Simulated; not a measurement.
# Random alloy of the diamond Si-Ge line, x = 0.625 (64 atoms): from LDA to hybrid functionals, part 2 of 3

What does exact exchange change in random alloy of the diamond Si-Ge line, x = 0.625 (64 atoms)?

Kohn-Sham DFT, PBE, PAW (set soft_2), plane waves.

The cell: 24 Si and 40 Ge. The host structure and its lattice constant were typed by rule, without a check against the phase diagram. Sampling is at Γ alone, for a cell whose shortest periodic width is 11 Å.

So far. Step 3 (Functional HSE06): Forces differ from the reference by 22 meV/Å r.m.s., 5.7 % of their size; the pressure by -2.1 GPa and the gap by +0.71 eV. It took 8.3 min and 26 cycles; the reference's time can't be set against it, since the two runs asked for unlike analyses.

### Step 4. Functional r2SCAN (500 eV)

The meta-GGA r2SCAN uses the kinetic energy density as well as the density and its gradient. Besides, the cutoff goes from 420 to 500 eV.

This step: Kohn-Sham DFT, r2SCAN, PAW (set soft_2), plane waves.

Input file input.yaml:

```yaml
crystal:
  lattice:
    - [11.30175, 0.0, 0.0]
    - [0.0, 11.30175, 0.0]
    - [0.0, 0.0, 11.30175]
  atoms:
    [... the 64 atom lines of step 2 ...]
kpoints:
  mp_grid: { grid: [1, 1, 1] }
hamiltonian:
  xc: r2scan
scf:
  occupations: { method: fixed }
output:
  forces: true
  stress: true
  populations: true
  dos:
    method: { smearing: { sigma: 0.08 } }
    de: 0.1
    projected: { site_lists: { Ge: [Ge], Si: [Si] } }
  eigenvalues: true
```

Run with:

```sh
$ dft run input.yaml --threads 4 --pin off --max-ram 8192MiB --backend cpu --events-out ev --progress --plain --runs-dir out
```

Numbers of over 12 decimals in the logs are rounded to 6 here.

Output:

```text
[...]
Crystal: 64 atoms, lattice volume = 1443.567 Å³
Basis set: ecut = 500 eV, 36449 PW (Γ), exchange–correlation on 360×360×360 points (64 copies of the dense FFT grid, shifted against one another)
Bands: 394, of which v1, the nominal top of the filled ones, is band 328 counted from 1 (327 counted from 0)
Symmetry: 1 space group operations
[...]
k-points: 1
[...]
SCF iter   1: F=—  HF=-187444.008430 eV  |F-HF|=—  |Δ(HF+E_count)|=         —  Δρ=7.15e-3  dr2=6.03e-1  dr2_τ=2.19e-1  ethr=1.77e-3  ⟨swp⟩=4.0  Hψ=1241  notcnv=0  defer=59
[...]
SCF iter   7: F=—  HF=-187444.329937 eV  |F-HF|=—  |Δ(HF+E_count)|=   3.23e-6  Δρ=8.96e-6  dr2=1.18e-6  dr2_τ=1.98e-8  ethr=1.75e-9  ⟨swp⟩=2.0  Hψ=666  notcnv=0  defer=56
SCF iter   8: F=-187444.329936 eV  HF=-187444.329936 eV  |F-HF|=2.81e-8  |Δ(HF+E_count)|=   3.88e-7  Δρ=2.63e-6  dr2=9.20e-8  dr2_τ=1.50e-9  ethr=1.52e-11  ⟨swp⟩=11.0  Hψ=2062  notcnv=0
SCF 1 converged in 8 iterations: F = -187444.329936 eV  dr2 = 9.20e-8
[...]
SCF converged after 8 iterations
Free energy (F): -187444.329936 eV
[...]
Internal energy: -187444.329936 eV  (E = F + TS)
E sigma→0 (E₀):  -187444.329936 eV
Fermi energy:    7.207900 eV
[...]
Σ components = -187444.329936   (vs F -187444.329936, Δ=0.00e0)
--- Forces (eV/Å), atoms counted from 1 ---
  atom   1  Si    -0.16730775     0.22115906    -0.09579233
  atom   2  Si     0.28920322    -0.43488543     0.18574239
  atom   3  Ge    -0.25666574     0.10912475    -0.64108597
  atom   4  Ge     0.03623765    -0.14089879     0.55680676
[...]
atom  64  Si    -0.00606631    -0.11223147    -0.02749490
  max |Σ_I F_I| component: 1.03e-5 eV/Å
--- Stress (GPa, compression-positive) ---
       -2.519488       0.093335      -0.057419
        0.093335      -2.498565       0.129972
       -0.057419       0.129972      -2.504623
  P = ⅓ Tr σ = -2.5076 GPa (-25.076 kbar)
--- Band table (eV) ---
[...]
--- Löwdin populations: 64 sites ---
  site symbol       q [e]
     0     Si      3.9283
     1     Si      3.9040
     2     Ge     14.0000
[...]
63     Si      3.8779
  spilling = 0.002653 (of n_electrons = 656.000000)
```

Elapsed: 63 s, on 4 threads of Arm Neoverse V1, shared host; peak memory 4.2 GiB.

Forces differ from the reference by 28 meV/Å r.m.s., 7.1 % of their size; the pressure by -2.4 GPa and the gap by +0.28 eV. It took 63 s and 8 cycles; the reference's time can't be set against it, since the two runs asked for unlike analyses.

### Step 5. Functional LDA

LDA has no gradient correction and tends to overbind.

This step: Kohn-Sham DFT, LDA, PAW (set soft_2), plane waves.

input.yaml, as its differences from that of step 4:

```diff
@@ -10,3 +10,3 @@
 hamiltonian:
-  xc: r2scan
+  xc: lda
 scf:
```

Output:

```text
[...]
Crystal: 64 atoms, lattice volume = 1443.567 Å³
Basis set: ecut = 420 eV, 28257 PW (Γ)
Bands: 394, of which v1, the nominal top of the filled ones, is band 328 counted from 1 (327 counted from 0)
Symmetry: 1 space group operations
[...]
k-points: 1
[...]
SCF iter   1: F=—  HF=-183225.295804 eV  |F-HF|=—  |Δ(HF+E_count)|=         —  Δρ=3.70e-3  dr2=3.29e-1  ethr=1.77e-3  ⟨swp⟩=5.0  Hψ=1234  notcnv=0  defer=63
[...]
SCF iter   8: F=—  HF=-183225.163765 eV  |F-HF|=—  |Δ(HF+E_count)|=   2.35e-7  Δρ=2.55e-6  dr2=1.83e-7  ethr=3.58e-10  ⟨swp⟩=2.0  Hψ=546  notcnv=0  defer=62
SCF iter   9: F=-183225.163765 eV  HF=-183225.163765 eV  |F-HF|=5.41e-9  |Δ(HF+E_count)|=   2.16e-8  Δρ=6.38e-7  dr2=9.73e-9  ethr=1.52e-11  ⟨swp⟩=12.0  Hψ=1696  notcnv=0
SCF 1 converged in 9 iterations: F = -183225.163765 eV  dr2 = 9.73e-9
[...]
SCF converged after 9 iterations
Free energy (F): -183225.163765 eV
[...]
Internal energy: -183225.163765 eV  (E = F + TS)
E sigma→0 (E₀):  -183225.163765 eV
Fermi energy:    7.105607 eV
[...]
Σ components = -183225.163765   (vs F -183225.163765, Δ=0.00e0)
--- Forces (eV/Å), atoms counted from 1 ---
  atom   1  Si    -0.15598401     0.20901774    -0.08951788
  atom   2  Si     0.27719480    -0.39759435     0.17542260
  atom   3  Ge    -0.23587860     0.10014744    -0.59402982
  atom   4  Ge     0.03997551    -0.12706956     0.51575750
[...]
atom  64  Si    -0.00701118    -0.09794722    -0.02718866
  max |Σ_I F_I| component: 3.68e-5 eV/Å
--- Stress (GPa, compression-positive) ---
       -4.374151       0.086243      -0.054370
        0.086243      -4.353976       0.118925
       -0.054370       0.118925      -4.356906
  P = ⅓ Tr σ = -4.3617 GPa (-43.617 kbar)
--- Band table (eV) ---
[...]
--- Löwdin populations: 64 sites ---
  site symbol       q [e]
     0     Si      3.9297
     1     Si      3.9017
     2     Ge     14.0047
[...]
63     Si      3.8794
  spilling = 0.002321 (of n_electrons = 656.000000)
```

Elapsed: 21 s, on 4 threads; peak memory 1.7 GiB; 83 s of CPU time.

Forces differ from the reference by 52 meV/Å r.m.s., 13 % of their size; the pressure by -4.3 GPa and the gap by -0.15 eV.

### Step 6. Functional PBE0

PBE0 mixes in a quarter of exact exchange at all ranges.

This step: Kohn-Sham DFT, PBE0, PAW (set soft_2), plane waves.

input.yaml, as its differences from that of step 5:

```diff
@@ -10,3 +10,3 @@
 hamiltonian:
-  xc: lda
+  xc: pbe0
 scf:
```

Output:

```text
[...]
Crystal: 64 atoms, lattice volume = 1443.567 Å³
Basis set: ecut = 420 eV, 28257 PW (Γ), exchange–correlation on 160×160×160 points (8 copies of the dense FFT grid, shifted against one another)
Bands: 394, of which v1, the nominal top of the filled ones, is band 328 counted from 1 (327 counted from 0)
Symmetry: 1 space group operations
[...]
k-points: 1
[...]
SCF iter   1: F=—  HF=-187048.663482 eV  |F-HF|=—  |Δ(HF+E_count)|=         —  Δρ=1.81e-3  dr2=7.16e-2  ethr=1.77e-3  ⟨swp⟩=14.0  Hψ=1773  notcnv=0
[...]
SCF iter   7: F=—  HF=-187048.663556 eV  |F-HF|=—  |Δ(HF+E_count)|=   1.02e-5  Δρ=3.07e-5  dr2=3.02e-5  ethr=1.20e-8  ⟨swp⟩=5.0  Hψ=998  notcnv=0
SCF iter   8: F=-187048.663558 eV  HF=-187048.663557 eV  |F-HF|=1.07e-6  |Δ(HF+E_count)|=   1.43e-6  Δρ=1.31e-5  dr2=1.71e-6  ethr=4.60e-9  ⟨swp⟩=3.0  Hψ=933  notcnv=0
SCF 1 stopped early in 8 iterations: F = -187048.663558 eV  dr2 = 1.71e-6
[...]
Frozen-core exchange: fock
SCF iter   1: F=—  HF=-187100.214379 eV  |F-HF|=—  |Δ(HF+E_count)|=         —  Δρ=9.34e-3  dr2=4.62e-1  ethr=2.61e-9  ⟨swp⟩=11.0  Hψ=3044  notcnv=0
[...]
SCF iter   7: F=—  HF=-187100.174025 eV  |F-HF|=—  |Δ(HF+E_count)|=   1.07e-2  Δρ=2.14e-4  dr2=2.32e-3  ethr=2.61e-9  ⟨swp⟩=8.0  Hψ=1819  notcnv=0
SCF iter   8: F=-187100.173515 eV  HF=-187100.173541 eV  |F-HF|=2.61e-5  |Δ(HF+E_count)|=   4.84e-4  Δρ=4.10e-5  dr2=1.01e-4  ethr=2.61e-9  ⟨swp⟩=6.0  Hψ=1649  notcnv=0
SCF 2 stopped early in 8 iterations: F = -187100.173515 eV  dr2 = 1.01e-4
[...]
hybrid outer 1: dexx = +3.574e-1 eV, tail = 1.07e-3 eV
Frozen-core exchange: fock
SCF iter   1: F=—  HF=-187100.181299 eV  |F-HF|=—  |Δ(HF+E_count)|=         —  Δρ=7.63e-5  dr2=8.67e-5  ethr=8.18e-7  ⟨swp⟩=5.0  Hψ=968  notcnv=0
[...]
SCF iter   8: F=—  HF=-187100.181331 eV  |F-HF|=—  |Δ(HF+E_count)|=   2.57e-8  Δρ=5.20e-7  dr2=1.05e-8  ethr=2.59e-12 (applied; sched 1.54e-12)  ⟨swp⟩=4.0  Hψ=944  notcnv=0  defer=28
SCF iter   9: F=-187100.181331 eV  HF=-187100.181331 eV  |F-HF|=5.06e-9  |Δ(HF+E_count)|=   1.66e-9  Δρ=2.27e-7  dr2=5.64e-9  ethr=2.81e-12 (applied; sched 1.38e-12)  ⟨swp⟩=6.0  Hψ=990  notcnv=0  defer=20
SCF 3 converged in 9 iterations: F = -187100.181331 eV  dr2 = 5.64e-9
[...]
Frozen-core exchange: fock
SCF iter   1: F=—  HF=-187100.181332 eV  |F-HF|=—  |Δ(HF+E_count)|=         —  Δρ=7.61e-7  dr2=1.70e-8  ethr=1.66e-10  ⟨swp⟩=10.0  Hψ=1088  notcnv=0
[...]
SCF iter   3: F=-187100.181332 eV  HF=-187100.181332 eV  |F-HF|=2.62e-10  |Δ(HF+E_count)|=   2.68e-9  Δρ=2.70e-7  dr2=8.41e-10  ethr=2.55e-12 (applied; sched 2.39e-12)  ⟨swp⟩=4.0  Hψ=936  notcnv=0  defer=20
SCF 4 converged in 3 iterations: F = -187100.181332 eV  dr2 = 8.41e-10
[...]
Free energy (F): -187100.181332 eV
Frozen-core exchange: fock
[...]
Internal energy: -187100.181332 eV  (E = F + TS)
E sigma→0 (E₀):  -187100.181332 eV
Fermi energy:    6.663721 eV
[...]
Σ components = -187100.181332   (vs F -187100.181332, Δ=0.00e0)
--- Forces (eV/Å), atoms counted from 1 ---
  atom   1  Si    -0.16707504     0.22840943    -0.10493050
  atom   2  Si     0.29790606    -0.46198973     0.19007851
  atom   3  Ge    -0.27097702     0.11885456    -0.67022061
  atom   4  Ge     0.03523315    -0.14780949     0.57870347
[...]
atom  64  Si    -0.01463366    -0.11690935    -0.02400538
  max |Σ_I F_I| component: 2.36e-4 eV/Å
--- Stress (GPa, compression-positive) ---
       -2.480871       0.103248      -0.067141
        0.103248      -2.468303       0.141019
       -0.067141       0.141019      -2.476824
  P = ⅓ Tr σ = -2.4753 GPa (-24.753 kbar)
--- Band table (eV) ---
[...]
--- Löwdin populations: 64 sites ---
  site symbol       q [e]
     0     Si      3.9411
     1     Si      3.9250
     2     Ge     13.9930
[...]
63     Si      3.9064
  spilling = 0.002615 (of n_electrons = 656.000000)
```

It took 8.7 min on 4 threads; peak memory 4.4 GiB.

Forces differ from the reference by 24 meV/Å r.m.s., 6.1 % of their size; the pressure by -2.4 GPa and the gap by +1.4 eV. It took 8.7 min and 28 cycles; the reference's time can't be set against it, since the two runs asked for unlike analyses.

### Step 7. Functional PBEsol

PBEsol restores the gradient expansion of exchange for slowly varying densities and usually gives shorter bonds in solids than PBE.

This step: Kohn-Sham DFT, PBEsol, PAW (set soft_2), plane waves.

input.yaml, as its differences from that of step 6:

```diff
@@ -10,3 +10,3 @@
 hamiltonian:
-  xc: pbe0
+  xc: pbesol
 scf:
```

Output:

```text
[...]
Crystal: 64 atoms, lattice volume = 1443.567 Å³
Basis set: ecut = 420 eV, 28257 PW (Γ), exchange–correlation on 160×160×160 points (8 copies of the dense FFT grid, shifted against one another)
Bands: 394, of which v1, the nominal top of the filled ones, is band 328 counted from 1 (327 counted from 0)
Symmetry: 1 space group operations
[...]
k-points: 1
[...]
SCF iter   1: F=—  HF=-185045.288366 eV  |F-HF|=—  |Δ(HF+E_count)|=         —  Δρ=1.45e-3  dr2=1.10e-1  ethr=1.77e-3  ⟨swp⟩=4.0  Hψ=1241  notcnv=0  defer=57
[...]
SCF iter   8: F=—  HF=-185045.237435 eV  |F-HF|=—  |Δ(HF+E_count)|=   1.66e-7  Δρ=2.25e-6  dr2=3.31e-7  ethr=1.87e-10  ⟨swp⟩=2.0  Hψ=666  notcnv=0  defer=56
SCF iter   9: F=-185045.237435 eV  HF=-185045.237435 eV  |F-HF|=8.56e-9  |Δ(HF+E_count)|=   3.55e-8  Δρ=9.85e-7  dr2=1.40e-8  ethr=1.52e-11  ⟨swp⟩=12.0  Hψ=1669  notcnv=0
SCF 1 converged in 9 iterations: F = -185045.237435 eV  dr2 = 1.40e-8
[...]
SCF converged after 9 iterations
Free energy (F): -185045.237435 eV
[...]
Internal energy: -185045.237435 eV  (E = F + TS)
E sigma→0 (E₀):  -185045.237435 eV
Fermi energy:    7.266409 eV
[...]
Σ components = -185045.237435   (vs F -185045.237435, Δ=0.00e0)
--- Forces (eV/Å), atoms counted from 1 ---
  atom   1  Si    -0.13807727     0.21049605    -0.09598394
  atom   2  Si     0.27191138    -0.42127323     0.16435691
  atom   3  Ge    -0.22956248     0.09185515    -0.62233918
  atom   4  Ge     0.03484444    -0.13003216     0.52523765
[...]
atom  64  Si    -0.01297116    -0.09677995    -0.02191446
  max |Σ_I F_I| component: 9.56e-6 eV/Å
--- Stress (GPa, compression-positive) ---
       -2.601210       0.094965      -0.062794
        0.094965      -2.579492       0.131242
       -0.062794       0.131242      -2.583880
  P = ⅓ Tr σ = -2.5882 GPa (-25.882 kbar)
--- Band table (eV) ---
[...]
--- Löwdin populations: 64 sites ---
  site symbol       q [e]
     0     Si      3.9360
     1     Si      3.9117
     2     Ge     14.0015
[...]
63     Si      3.8908
  spilling = 0.002320 (of n_electrons = 656.000000)
```

The job ended after 23 s (4 threads; peak memory 1.8 GiB).

Forces differ from the reference by 32 meV/Å r.m.s., 8.4 % of their size; the pressure by -2.5 GPa and the gap by -0.075 eV.

### Step 8. Functional B3LYP

B3LYP mixes in a fifth of exact exchange at all ranges, with LYP correlation.

This step: Kohn-Sham DFT, B3LYP, PAW (set soft_2), plane waves.

input.yaml, as its differences from that of step 7:

```diff
@@ -10,3 +10,3 @@
 hamiltonian:
-  xc: pbesol
+  xc: b3lyp
 scf:
```

Output:

```text
[...]
Crystal: 64 atoms, lattice volume = 1443.567 Å³
Basis set: ecut = 420 eV, 28257 PW (Γ), exchange–correlation on 160×160×160 points (8 copies of the dense FFT grid, shifted against one another)
Bands: 394, of which v1, the nominal top of the filled ones, is band 328 counted from 1 (327 counted from 0)
Symmetry: 1 space group operations
[...]
k-points: 1
[...]
SCF iter   1: F=—  HF=-187448.476822 eV  |F-HF|=—  |Δ(HF+E_count)|=         —  Δρ=5.91e-3  dr2=8.32e-1  ethr=1.77e-3  ⟨swp⟩=14.0  Hψ=1725  notcnv=0
[...]
SCF iter   7: F=—  HF=-187448.140006 eV  |F-HF|=—  |Δ(HF+E_count)|=   3.44e-5  Δρ=4.66e-5  dr2=6.91e-5  ethr=1.81e-8  ⟨swp⟩=5.0  Hψ=979  notcnv=0
SCF iter   8: F=-187448.140015 eV  HF=-187448.140013 eV  |F-HF|=2.50e-6  |Δ(HF+E_count)|=   7.06e-6  Δρ=2.27e-5  dr2=6.58e-6  ethr=1.05e-8  ⟨swp⟩=3.0  Hψ=888  notcnv=0
SCF 1 stopped early in 8 iterations: F = -187448.140015 eV  dr2 = 6.58e-6
[...]
Frozen-core exchange: fock
SCF iter   1: F=—  HF=-187514.860382 eV  |F-HF|=—  |Δ(HF+E_count)|=         —  Δρ=7.75e-3  dr2=3.10e-1  ethr=1.00e-8  ⟨swp⟩=11.0  Hψ=2759  notcnv=0
[...]
SCF iter   7: F=—  HF=-187514.812576 eV  |F-HF|=—  |Δ(HF+E_count)|=   4.24e-3  Δρ=1.07e-4  dr2=2.26e-4  ethr=1.00e-8  ⟨swp⟩=5.0  Hψ=1590  notcnv=0
SCF iter   8: F=-187514.812510 eV  HF=-187514.812515 eV  |F-HF|=5.09e-6  |Δ(HF+E_count)|=   6.06e-5  Δρ=2.29e-5  dr2=1.77e-5  ethr=1.00e-8  ⟨swp⟩=4.0  Hψ=1300  notcnv=0
SCF 2 stopped early in 8 iterations: F = -187514.812510 eV  dr2 = 1.77e-5
[...]
hybrid outer 1: dexx = +1.967e-1 eV, tail = 4.67e-4 eV
Frozen-core exchange: fock
SCF iter   1: F=—  HF=-187514.816900 eV  |F-HF|=—  |Δ(HF+E_count)|=         —  Δρ=4.81e-5  dr2=3.82e-5  ethr=3.56e-7  ⟨swp⟩=5.0  Hψ=962  notcnv=0
[...]
SCF iter   7: F=—  HF=-187514.816912 eV  |F-HF|=—  |Δ(HF+E_count)|=   5.21e-8  Δρ=5.15e-7  dr2=1.33e-8  ethr=2.45e-12 (applied; sched 2.23e-12)  ⟨swp⟩=7.0  Hψ=1048  notcnv=0  defer=20
SCF iter   8: F=-187514.816912 eV  HF=-187514.816912 eV  |F-HF|=8.15e-10  |Δ(HF+E_count)|=   4.92e-9  Δρ=2.68e-7  dr2=1.84e-9  ethr=2.68e-12 (applied; sched 1.66e-12)  ⟨swp⟩=6.0  Hψ=987  notcnv=0  defer=20
SCF 3 converged in 8 iterations: F = -187514.816912 eV  dr2 = 1.84e-9
[...]
the search or the solves at the SCF's close seem to have found levels that the self-consistency loop had missed (the run counts 1). By its estimate they hold under 1e-12 electrons; where the run keeps them, the occupations were computed again with them
[...]
Free energy (F): -187514.816912 eV
Frozen-core exchange: fock
[...]
Internal energy: -187514.816912 eV  (E = F + TS)
E sigma→0 (E₀):  -187514.816912 eV
Fermi energy:    7.000211 eV
[...]
Σ components = -187514.816912   (vs F -187514.816912, Δ=2.91e-11)
--- Forces (eV/Å), atoms counted from 1 ---
  atom   1  Si    -0.12234823     0.22829811    -0.10207216
  atom   2  Si     0.27417574    -0.48369073     0.16788539
  atom   3  Ge    -0.25097091     0.09487683    -0.69431662
  atom   4  Ge     0.03622494    -0.14642521     0.57992507
[...]
atom  64  Si    -0.01163558    -0.12163121    -0.02501832
  max |Σ_I F_I| component: 1.93e-4 eV/Å
--- Stress (GPa, compression-positive) ---
        0.418626       0.100343      -0.060793
        0.100343       0.440794       0.136556
       -0.060793       0.136556       0.431012
  P = ⅓ Tr σ = 0.4301 GPa (4.301 kbar)
--- Band table (eV) ---
[...]
--- Löwdin populations: 64 sites ---
  site symbol       q [e]
     0     Si      3.9306
     1     Si      3.9123
     2     Ge     13.9946
[...]
63     Si      3.8920
  spilling = 0.002825 (of n_electrons = 656.000000)
```

The job ended after 7.3 min (4 threads; peak memory 4.4 GiB; 28 min of CPU time).

Forces differ from the reference by 20 meV/Å r.m.s., 5.2 % of their size; the pressure by +0.53 GPa and the gap by +1.1 eV. It took 7.3 min and 24 cycles; the reference's time can't be set against it, since the two runs asked for unlike analyses.

### Step 9. A run with a doubtful setting

The input is spoilt on purpose; the run shows how that looks.

This step: Kohn-Sham DFT, PBE, PAW (set soft_2), localised support functions (medium).

input.yaml, the sections that differ from step 8:

```yaml
hamiltonian:
  xc: pbe
scf:
  occupations: { method: fixed }
  eigensolver: { kind: { support_functions: { accuracy: medium, radius: 2.0 } } }
  max_iter: 60
output:
  forces: true
# crystal, kpoints: as in step 8
```

Output:

```text
Warning: scf.eigensolver.kind.support_functions: disabling space-group detection — the functions' gradient is summed over unrotated k-points, so no spatial operation reduces the k-mesh or symmetrises the density; time reversal is kept, so that k and −k are solved as one point where they differ and the mesh holds both, and exact exchange and, on two spinor components, a DFT+U term hold to it where the run has them: [...]
settings of this run that can trade accuracy for cost: scf.eigensolver.kind.support_functions [...]
Engine: dft, aarch64-unknown-linux-gnu
Pseudopotentials: kind: paw
Pseudopotential: Si, paw, valence charge 4, recommended cutoff 420 eV (normal), Si.paw
Pseudopotential: Ge, paw, valence charge 14, recommended cutoff 420 eV (normal), Ge.paw
[... 5 lines on functional and potentials left out ...]
Error: SCF: the radius of support functions is under 4.02 Å, the least for these sites at the functions' level (scf.eigensolver.kind.support_functions.accuracy). Use scf.eigensolver.kind: auto, or type scf.eigensolver.kind.support_functions.radius at least as long, [...]
```

The job ended after 1.6 s (4 threads; peak memory 0.29 GiB).

The program refuses radii under 4.02 Å for these atoms at this level.

### Step 10. All settings compared

Each row is set against the plane-wave reference (Kohn-Sham DFT, PBE, PAW (set soft_2), plane waves; r.m.s. force component 0.386 eV/Å). Times are for 4 threads of Arm Neoverse V1, shared host. The reference's time includes grids, which some other runs skip.

| run | Δ force, r.m.s. (meV/Å) | share of r.m.s. force (%) | Δ pressure (GPa) | Δ gap (eV) | cycles | time | host memory (GiB) |
| --- | --- | --- | --- | --- | --- | --- | --- |
| reference | - | - | - | - | 9 | 25 s | 1.8 |
| functional HSE06 | 22.0 | 5.70 | -2.15 | 0.708 | 26 | 8.3 min | 4.4 |
| functional r2SCAN (500 eV) | 27.5 | 7.13 | -2.40 | 0.275 | 8 | 63 s | 4.2 |
| functional LDA | 51.9 | 13.4 | -4.26 | -0.147 | 9 | 21 s | 1.7 |
| functional PBE0 | 23.7 | 6.15 | -2.37 | 1.38 | 28 | 8.7 min | 4.4 |
| functional PBEsol | 32.4 | 8.39 | -2.49 | -0.0755 | 9 | 23 s | 1.8 |
| functional B3LYP | 20.0 | 5.19 | 0.533 | 1.10 | 24 | 7.3 min | 4.4 |

(Part 2 of 3 ends here.)

[Logs are printed without paths, hosts, clocks, repeated set-up lines and the standing remarks that a program may print on its own settings, such as how far it seeks lower states.]

[Hosts, paths, dates, database ids (printed as entryN), source tags and the programs' standing remarks are cut or masked in the printed files.]
